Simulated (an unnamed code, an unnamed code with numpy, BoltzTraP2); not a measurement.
**Strain and the band edges of KTlI2 (invented, alpha-NaFeO2 type)**

Wanted: volume and shear deformation potentials of KTlI2 (invented, alpha-NaFeO2 type), with elastic constants from the same runs. The cell was relaxed beforehand at this level; its volume lies 18.7 % under that of the starting entry.

Program: the unnamed code. Level of theory: DFT LDA, scalar-relativistic, plane waves, PAW. Results are calculated unless marked as measured.

This is a report of a sequence of runs, with most program output left out.

## (1) The structure

The structure is trigonal, space group R-3m (No. 166). Conventional cell: a = 4.800 Å, b = 4.800 Å, c = 23.613 Å, α = 90.00°, β = 90.00°, γ = 120.00°. Nearest to K lie 6 I at 3.40 Å. Nearest to Tl lie 6 I at 3.40 Å. Nearest to I lie 3 Tl at 3.40 Å and 3 K at 3.40 Å. Farther neighbours and most contacts between anions are not listed.

## (2) Tighter thresholds

The runs that follow take small differences, which need a base closer to rest than an ordinary relaxation gives.

input.yaml

```yaml
crystal:
  lattice:
    - [2.3998517204, 1.3855550368, 7.8711603938]
    - [-2.3998517204, 1.3855550368, 7.8711603938]
    - [0.0, -2.7711100736, 7.8711603938]
  atoms:
    - { symbol: K, position: [1.0, 0.0, 0.0] }
    - { symbol: Tl, position: [0.5, 0.5, 0.5] }
    - { symbol: I, position: [0.2497590415, 0.2497590415, 0.2497590415] }
    - { symbol: I, position: [0.7502409585, 0.7502409585, 0.7502409585] }
kpoints:
  mp_grid: { grid: [6, 6, 6] }
hamiltonian:
  xc: lda
scf:
  occupations: { method: fixed }
output:
  forces: true
  stress: true
  eigenvalues: true
relax:
  adjacent_minimum: "off"
  f_tol: 0.001
  max_steps: 60
  cell: { stress_tol: 0.01 }
```

Started as:

```console
> dft run input.yaml --threads 2 --pin off --max-ram 5120MiB --backend cpu --events-out ev --progress --plain --runs-dir out
```

The job ended after 19 s (2 threads of Arm Neoverse V2, shared host; peak memory 0.48 GiB).

The steps of the relaxation:

| step | energy less that of the first step (eV) | largest force component (eV/Å) | pressure (GPa) | volume (Å³) |
| --- | --- | --- | --- | --- |
| 1 | 0.0000 | 0.0011 | -0.01 | 157.04 |
| 2 | 0.0000 | 0.0004 | 0.00 | 156.98 |
| 3 | -0.0001 | 0.0003 | 0.01 | 156.87 |
| 4 | -0.0001 | 0.0002 | 0.00 | 156.90 |
| 5* | 0.0000 | 0.0002 | 0.00 | 156.90 |

Relaxation steps marked * repeat the geometry before them on a plane-wave basis chosen anew for their cell, so energy and pressure can jump there.

Forces are held to the 12 operations that the run works with; a distortion that breaks them can't arise in this run.

| conventional cell, symmetrised | before | after | change |
| --- | --- | --- | --- |
| a (Å) | 4.800 | 4.791 | -0.2 % |
| b (Å) | 4.800 | 4.791 | -0.2 % |
| c (Å) | 23.613 | 23.683 | +0.3 % |
| volume (Å³/atom) | 39.26 | 39.23 | -0.1 % |

Final coordinates:

```xyz
4
Lattice="2.3953 1.3829 7.8943 -2.3953 1.3829 7.8943 0.0000 -2.7659 7.8943" Properties=species:S:1:pos:R:3 pbc="T T T"
K     2.3953    1.3829    7.8943
Tl    0.0000    0.0000   11.8414
I     0.0000    0.0000    5.9157
I     0.0000    0.0000   17.7671
```

Numbers from this step:

```yaml
free_energy: -27358.5965 eV
pressure: 0.003753 GPa
energy_per_atom: -6839.6491 eV
volume_per_atom: 39.23 Å³
vbm_k: -0.5, -0.5, -0.5
cbm_k: -0.5, -0.5, -0.5
gap_on_the_ground_state_mesh: 2.666 eV
direct_gap_on_the_ground_state_mesh: 2.666 eV
```

## (3) Curvature at the band edges

Central differences along 13 directions give the curvature at each extremum. Two step lengths are used, which the caption names.

input.yaml

```yaml
crystal:
  lattice:
    - [2.3953158586, 1.3829362558, 7.8942734147]
    - [-2.3953158586, 1.3829362558, 7.8942734147]
    - [0.0, -2.7658725115, 7.8942734147]
  atoms:
    - { symbol: K, position: [1.0, 0.0, 0.0] }
    - { symbol: Tl, position: [0.5, 0.5, 0.5] }
    - { symbol: I, position: [0.249788834, 0.249788834, 0.249788834] }
    - { symbol: I, position: [0.750211166, 0.750211166, 0.750211166] }
kpoints:
  mp_grid: { grid: [6, 6, 6] }
hamiltonian:
  xc: lda
scf:
  occupations: { method: gaussian, width: 0.01 }
  n_extra_bands: 10
output:
  eigenvalues: true
  eigenstates:
    kpoints:
      - [-0.5, -0.5, -0.5]
      - [-0.496950189, -0.503049811, -0.5]
      - [-0.498239191, -0.498239191, -0.503521618]
      - [-0.489948699, -0.489948699, -0.489948699]
      - [-0.496598378, -0.500911462, -0.50249016]
      - [-0.499088538, -0.503401622, -0.49750984]
      - [-0.490736115, -0.495049199, -0.492892657]
      - [-0.504950801, -0.509263885, -0.507107343]
      [... 204 more points cut here ...]
checkpoint:
  read: start.run
  write: ck
  compress: false
  write_wavefunctions: false
  write_every: 100000
```

Run time: 23 s. Hardware: 2 threads; peak memory 0.79 GiB; 45 s of CPU time.

Numbers from this step:

```
gap                             : 2.666 eV
least direct gap at the extrema : 2.666 eV
```

Principal masses from central differences at 0.008 and 0.03 1/Å; none where several bands meet, where no mass tensor could be fitted or where the gap at the point is too small for a parabola. Band extrema:

| band | point | k1 | k2 | k3 | valleys in the zone | degeneracy | E - E_VBM (eV) | direct gap there (eV) | m1 (m_e) | m2 (m_e) | m3 (m_e) | DOS mass of one valley (m_e) | conductivity mass (m_e) | non-parabolicity (1/eV) |
| --- | --- | --- | --- | --- | --- | --- | --- | --- | --- | --- | --- | --- | --- | --- |
| conduction | T | -0.5 | -0.5 | -0.5 | 1 | 1 | 2.666 | 2.666 | 0.271 | 0.271 | 0.872 | 0.4 | 0.351 | - |
| conduction | (-0.01,0.31,0.31) | -0.0112 | 0.3123 | 0.3123 | 6 | 1 | 3.065 | 3.44 | 0.306 | 0.417 | 2.15 | 0.65 | 0.49 | - |
| valence | T | -0.5 | -0.5 | -0.5 | 1 | 1 | 0 | 2.666 | 0.445 | 1.29 | 1.29 | 0.906 | 0.791 | - |
| valence | Γ-S_0 0.42 | 0.0049 | 0.1476 | -0.1419 | 6 | 1 | -0.1819 | 3.697 | 1.2 | 1.53 | 17.1 | 3.15 | 1.94 | - |

The refined gap is 2.666 eV, within a few meV of the value on the ground-state mesh. Spin–orbit coupling is left out, and with these heavy atoms it can move the edges and change the masses.

## (4) Strained cell: uniform, +0.5 %

Uniform scaling of the cell gives the volume potentials and the stiffness against it.

The cell differs from the one that the last finished run ended in (a 8.365 → 8.407 Å, b 8.365 → 8.407 Å, c 8.365 → 8.407 Å).

input.yaml

```yaml
crystal:
  lattice:
    - [2.4072924379, 1.389850937, 7.9337447818]
    - [-2.4072924379, 1.389850937, 7.9337447818]
    - [0.0, -2.7797018741, 7.9337447818]
  atoms:
    - { symbol: K, position: [1.0, 0.0, 0.0] }
    - { symbol: Tl, position: [0.5, 0.5, 0.5] }
    - { symbol: I, position: [0.249788834, 0.249788834, 0.249788834] }
    - { symbol: I, position: [0.750211166, 0.750211166, 0.750211166] }
kpoints:
  mp_grid: { grid: [6, 6, 6] }
hamiltonian:
  xc: lda
scf:
  occupations: { method: gaussian, width: 0.01 }
  n_extra_bands: 7
output:
  forces: true
  stress: true
  eigenvalues: true
  eigenstates:
    kpoints:
      - [0.5, 0.5, 0.5]
      - [0.011183392, -0.312309843, -0.312309843]
      - [-0.312309843, 0.011183392, -0.312309843]
      - [-0.312309843, -0.312309843, 0.011183392]
      - [0.5, 0.5, 0.5]
  write_potential: true
  volumetric_format: npy
relax:
  adjacent_minimum: "off"
  f_tol: 0.002
  max_steps: 30
```

The job ended after 12 s (2 threads; peak memory 0.48 GiB; 24 s of CPU time).

Hardly anything moved in the relaxation; the energy changed by under 0.2 meV an atom.

From the run's Fermi level; bands 1 to 28 are filled. Levels at the listed points:

| k1 | k2 | k3 | band 26 (eV) | band 27 (eV) | band 28 (eV) | band 29 (eV) | band 30 (eV) | band 31 (eV) |
| --- | --- | --- | --- | --- | --- | --- | --- | --- |
| 0.5 | 0.5 | 0.5 | -2.131 | -2.131 | -1.343 | 1.343 | 2.885 | 2.885 |
| 0.0112 | -0.3123 | -0.3123 | -2.308 | -2.267 | -1.701 | 1.745 | 2.967 | 3.123 |
| -0.3123 | 0.0112 | -0.3123 | -2.308 | -2.267 | -1.701 | 1.745 | 2.967 | 3.123 |
| -0.3123 | -0.3123 | 0.0112 | -2.308 | -2.267 | -1.701 | 1.745 | 2.967 | 3.123 |
| 0.5 | 0.5 | 0.5 | -2.131 | -2.131 | -1.343 | 1.343 | 2.885 | 2.885 |

The pressure is -0.27 GPa.

## (5) Strained cell: uniform, -0.5 %

The opposite sign, so that central differences cancel the even orders.

The cell differs from the one that the last finished run ended in (a 8.407 → 8.323 Å, b 8.407 → 8.323 Å, c 8.407 → 8.323 Å).

input.yaml: that of step 4 with these lines changed.

```diff
@@ -2,5 +2,5 @@
   lattice:
-    - [2.4072924379, 1.389850937, 7.9337447818]
-    - [-2.4072924379, 1.389850937, 7.9337447818]
-    - [0.0, -2.7797018741, 7.9337447818]
+    - [2.3833392793, 1.3760215745, 7.8548020477]
+    - [-2.3833392793, 1.3760215745, 7.8548020477]
+    - [0.0, -2.752043149, 7.8548020477]
   atoms:
```

It took 13 s on 2 threads; peak memory 0.47 GiB; 25 s of CPU time.

Hardly anything moved in the relaxation; the energy changed by under 0.2 meV an atom.

From the run's Fermi level; bands 1 to 28 are filled. Levels at the listed points:

| k1 | k2 | k3 | band 26 (eV) | band 27 (eV) | band 28 (eV) | band 29 (eV) | band 30 (eV) | band 31 (eV) |
| --- | --- | --- | --- | --- | --- | --- | --- | --- |
| 0.5 | 0.5 | 0.5 | -2.188 | -2.188 | -1.323 | 1.323 | 2.862 | 2.862 |
| 0.0112 | -0.3123 | -0.3123 | -2.379 | -2.336 | -1.715 | 1.718 | 2.952 | 3.11 |
| -0.3123 | 0.0112 | -0.3123 | -2.379 | -2.336 | -1.715 | 1.718 | 2.952 | 3.11 |
| -0.3123 | -0.3123 | 0.0112 | -2.379 | -2.336 | -1.715 | 1.718 | 2.952 | 3.11 |
| 0.5 | 0.5 | 0.5 | -2.188 | -2.188 | -1.323 | 1.323 | 2.862 | 2.862 |

The pressure is 0.30 GPa.

## (6) Strained cell: along x, +0.5 %

A stretch along x gives the potentials and stresses for that axis.

The cell differs from the one that the last finished run ended in (a 8.323 → 8.368 Å, b 8.323 → 8.368 Å, c 8.323 → 8.365 Å).

input.yaml: that of step 5 with these lines changed.

```diff
@@ -2,5 +2,5 @@
   lattice:
-    - [2.3833392793, 1.3760215745, 7.8548020477]
-    - [-2.3833392793, 1.3760215745, 7.8548020477]
-    - [0.0, -2.752043149, 7.8548020477]
+    - [2.4072924379, 1.3829362558, 7.8942734147]
+    - [-2.4072924379, 1.3829362558, 7.8942734147]
+    - [0.0, -2.7658725115, 7.8942734147]
   atoms:
```

It took 18 s on 2 threads; peak memory 0.58 GiB.

Hardly anything moved in the relaxation; the energy changed by under 0.2 meV an atom.

From the run's Fermi level; bands 1 to 28 are filled. Levels at the listed points:

| k1 | k2 | k3 | band 26 (eV) | band 27 (eV) | band 28 (eV) | band 29 (eV) | band 30 (eV) | band 31 (eV) |
| --- | --- | --- | --- | --- | --- | --- | --- | --- |
| 0.5 | 0.5 | 0.5 | -2.155 | -2.145 | -1.335 | 1.335 | 2.861 | 2.885 |
| 0.0112 | -0.3123 | -0.3123 | -2.323 | -2.284 | -1.7 | 1.742 | 2.962 | 3.127 |
| -0.3123 | 0.0112 | -0.3123 | -2.323 | -2.284 | -1.7 | 1.742 | 2.962 | 3.127 |
| -0.3123 | -0.3123 | 0.0112 | -2.326 | -2.296 | -1.708 | 1.731 | 2.973 | 3.105 |
| 0.5 | 0.5 | 0.5 | -2.155 | -2.145 | -1.335 | 1.335 | 2.861 | 2.885 |

## (7) Strained cell: along x, -0.5 %

The cell differs from the one that the last finished run ended in (γ 33.4 → 33.1°; other edges change by under 0.2 %).

input.yaml: that of step 6 with these lines changed.

```diff
@@ -2,4 +2,4 @@
   lattice:
-    - [2.4072924379, 1.3829362558, 7.8942734147]
-    - [-2.4072924379, 1.3829362558, 7.8942734147]
+    - [2.3833392793, 1.3829362558, 7.8942734147]
+    - [-2.3833392793, 1.3829362558, 7.8942734147]
     - [0.0, -2.7658725115, 7.8942734147]
```

The job ended after 20 s (2 threads; peak memory 0.57 GiB).

No atom moved by 0.005 Å in the relaxation.

From the run's Fermi level; bands 1 to 28 are filled. Levels at the listed points:

| k1 | k2 | k3 | band 26 (eV) | band 27 (eV) | band 28 (eV) | band 29 (eV) | band 30 (eV) | band 31 (eV) |
| --- | --- | --- | --- | --- | --- | --- | --- | --- |
| 0.5 | 0.5 | 0.5 | -2.174 | -2.163 | -1.331 | 1.331 | 2.863 | 2.887 |
| 0.0112 | -0.3123 | -0.3123 | -2.364 | -2.318 | -1.716 | 1.722 | 2.958 | 3.108 |
| -0.3123 | 0.0112 | -0.3123 | -2.364 | -2.318 | -1.716 | 1.722 | 2.958 | 3.108 |
| -0.3123 | -0.3123 | 0.0112 | -2.36 | -2.305 | -1.708 | 1.733 | 2.948 | 3.13 |
| 0.5 | 0.5 | 0.5 | -2.174 | -2.163 | -1.331 | 1.331 | 2.863 | 2.887 |

## (8) Strained cell: along z, +0.5 %

A stretch along z gives the potentials and stresses for that axis.

The cell differs from the one that the last finished run ended in (a 8.361 → 8.402 Å, b 8.361 → 8.402 Å, c 8.365 → 8.402 Å).

input.yaml: that of step 7 with these lines changed.

```diff
@@ -2,5 +2,5 @@
   lattice:
-    - [2.3833392793, 1.3829362558, 7.8942734147]
-    - [-2.3833392793, 1.3829362558, 7.8942734147]
-    - [0.0, -2.7658725115, 7.8942734147]
+    - [2.3953158586, 1.3829362558, 7.9337447818]
+    - [-2.3953158586, 1.3829362558, 7.9337447818]
+    - [0.0, -2.7658725115, 7.9337447818]
   atoms:
```

The job ended after 9 s (2 threads; peak memory 0.48 GiB; 18 s of CPU time).

From the run's Fermi level; bands 1 to 28 are filled. Levels at the listed points:

| k1 | k2 | k3 | band 26 (eV) | band 27 (eV) | band 28 (eV) | band 29 (eV) | band 30 (eV) | band 31 (eV) |
| --- | --- | --- | --- | --- | --- | --- | --- | --- |
| 0.5 | 0.5 | 0.5 | -2.149 | -2.149 | -1.339 | 1.339 | 2.887 | 2.887 |
| 0.0112 | -0.3123 | -0.3123 | -2.346 | -2.292 | -1.711 | 1.732 | 2.957 | 3.119 |
| -0.3123 | 0.0112 | -0.3123 | -2.346 | -2.292 | -1.711 | 1.732 | 2.957 | 3.119 |
| -0.3123 | -0.3123 | 0.0112 | -2.346 | -2.292 | -1.711 | 1.732 | 2.957 | 3.119 |
| 0.5 | 0.5 | 0.5 | -2.149 | -2.149 | -1.339 | 1.339 | 2.887 | 2.887 |

## (9) Strained cell: along z, -0.5 %

The cell differs from the one that the last finished run ended in (a 8.402 → 8.328 Å, b 8.402 → 8.328 Å, c 8.402 → 8.328 Å, α 33.1 → 33.4°, β 33.1 → 33.4°, γ 33.1 → 33.4°).

input.yaml: that of step 8 with these lines changed.

```diff
@@ -2,5 +2,5 @@
   lattice:
-    - [2.3953158586, 1.3829362558, 7.9337447818]
-    - [-2.3953158586, 1.3829362558, 7.9337447818]
-    - [0.0, -2.7658725115, 7.9337447818]
+    - [2.3953158586, 1.3829362558, 7.8548020477]
+    - [-2.3953158586, 1.3829362558, 7.8548020477]
+    - [0.0, -2.7658725115, 7.8548020477]
   atoms:
```

Wall time 9.1 s (2 threads); peak memory 0.48 GiB; 18 s of CPU time.

From the run's Fermi level; bands 1 to 28 are filled. Levels at the listed points:

| k1 | k2 | k3 | band 26 (eV) | band 27 (eV) | band 28 (eV) | band 29 (eV) | band 30 (eV) | band 31 (eV) |
| --- | --- | --- | --- | --- | --- | --- | --- | --- |
| 0.5 | 0.5 | 0.5 | -2.17 | -2.17 | -1.327 | 1.327 | 2.861 | 2.861 |
| 0.0112 | -0.3123 | -0.3123 | -2.34 | -2.309 | -1.705 | 1.732 | 2.965 | 3.115 |
| -0.3123 | 0.0112 | -0.3123 | -2.34 | -2.309 | -1.705 | 1.732 | 2.965 | 3.115 |
| -0.3123 | -0.3123 | 0.0112 | -2.34 | -2.309 | -1.705 | 1.732 | 2.965 | 3.115 |
| 0.5 | 0.5 | 0.5 | -2.17 | -2.17 | -1.327 | 1.327 | 2.861 | 2.861 |

## (10) Deformation potentials

Levels of different cells share no zero. Differences between bands need none; single edges are taken against a deep semicore band.

This step: DFT LDA, scalar-relativistic, plane waves, PAW (unnamed code with numpy post-processing).

Numbers from this step:

| Quantity | Value |
| --- | --- |
| modulus for uniform scaling (Voigt) | 19 GPa |
| conduction volume potential | -2.138 eV, from the deepest semicore band |
| valence volume potential | -3.472 eV, from the deepest semicore band |
| longitudinal constants | 28.9, 28.9, 23.8 GPa, along x, y and z of the run's Cartesian frame, ions relaxed |
| effective acoustic potentials | 2.14, 3.34 eV, electrons and holes, as the scattering model takes them: the volume part, with a shear part where a uniaxial potential or b and d were obtained; below cubic symmetry the r.m.s. over the strain directions that were run, each counted once |
| bulk modulus | 19 GPa |
| volume deformation potential of the gap | 1.334 eV, dE_gap/dlnV |
| pressure coefficient of the gap | -65.3 meV/GPa |

Central differences at +-0.005; hydro per unit volume strain; mean over a degenerate set; potential at the nuclei: smooth potential under a Gaussian of 0.2 Å, mean over atoms; neither reference gives absolute potentials. Deformation, by row:

| strain | band | point | kx (Å⁻¹) | ky (Å⁻¹) | kz (Å⁻¹) | dE/d(strain), from the electrostatic potential at the nuclei (eV) | the same from the deepest semicore band (eV) | lowest branch less the mean (eV) | highest branch less the mean (eV) |
| --- | --- | --- | --- | --- | --- | --- | --- | --- | --- |
| hydro | conduction | T | 0 | 0 | -0.398 | - | -2.138 | - | - |
| hydro | conduction | (-0.01,0.31,0.31) | 0.424 | 0.245 | -0.163 | - | -1.897 | - | - |
| hydro | valence | T | 0 | 0 | -0.398 | - | -3.472 | - | - |
| xx | conduction | T | 0 | 0 | -0.398 | - | -2.999 | - | - |
| xx | conduction | (-0.01,0.31,0.31) | 0.424 | 0.245 | -0.163 | - | -1.335 | - | - |
| xx | conduction | (-0.01,0.31,0.31) | 0 | -0.49 | -0.163 | - | -3.6 | - | - |
| xx | valence | T | 0 | 0 | -0.398 | - | -3.846 | - | - |
| zz | conduction | T | 0 | 0 | -0.398 | - | -0.423 | - | - |
| zz | conduction | (-0.01,0.31,0.31) | 0.424 | 0.245 | -0.163 | - | -1.519 | - | - |
| zz | valence | T | 0 | 0 | -0.398 | - | -2.732 | - | - |

One per cent more volume, by uniform scaling, moves the gap of 2.67 eV by +13 meV.

## (11) What came out

```yaml
modulus_for_uniform_scaling_voigt: 19 GPa
conduction_volume_potential: -2.138 eV, from the deepest semicore band
valence_volume_potential: -3.472 eV, from the deepest semicore band
longitudinal_constants: 28.9, 28.9, 23.8 GPa, along x, y and z of the run's Cartesian frame, ions relaxed
effective_acoustic_potentials: 2.14, 3.34 eV, electrons and holes, as the scattering model takes them: the volume part, with a shear part where a uniaxial potential or b and d were obtained; below cubic symmetry the r.m.s. over the strain directions that were run, each counted once
bulk_modulus: 19 GPa
volume_deformation_potential_of_the_gap: 1.334 eV, dE_gap/dlnV
pressure_coefficient_of_the_gap: -65.3 meV/GPa
```

In words: The gap changes by 1.33 eV per unit of uniform volume strain, and by -65 meV per GPa of hydrostatic pressure. Uniform shrinking of the cell narrows the gap. Differences between bands need no reference. Shifts of a single edge depend on the reference, and the one used here is not absolute. Spin–orbit coupling is left out, which can shift and split bands of the heavier elements. The structure was built on a prototype and is not known to exist; its stability against other structures was not tested. Below cubic symmetry pressure strains the axes unequally, so the pressure coefficient is built from the potentials along the axes and differs from −a/B.

[Launcher and loader lines and one remark on files are left out of these logs.]

[Logs are printed without paths, hosts, clocks, repeated set-up lines and the standing remarks that a program may print on its own settings, such as how far it seeks lower states.]

[Hosts, paths, dates, database ids (printed as entryN), source tags and the programs' standing remarks are cut or masked in the printed files.]
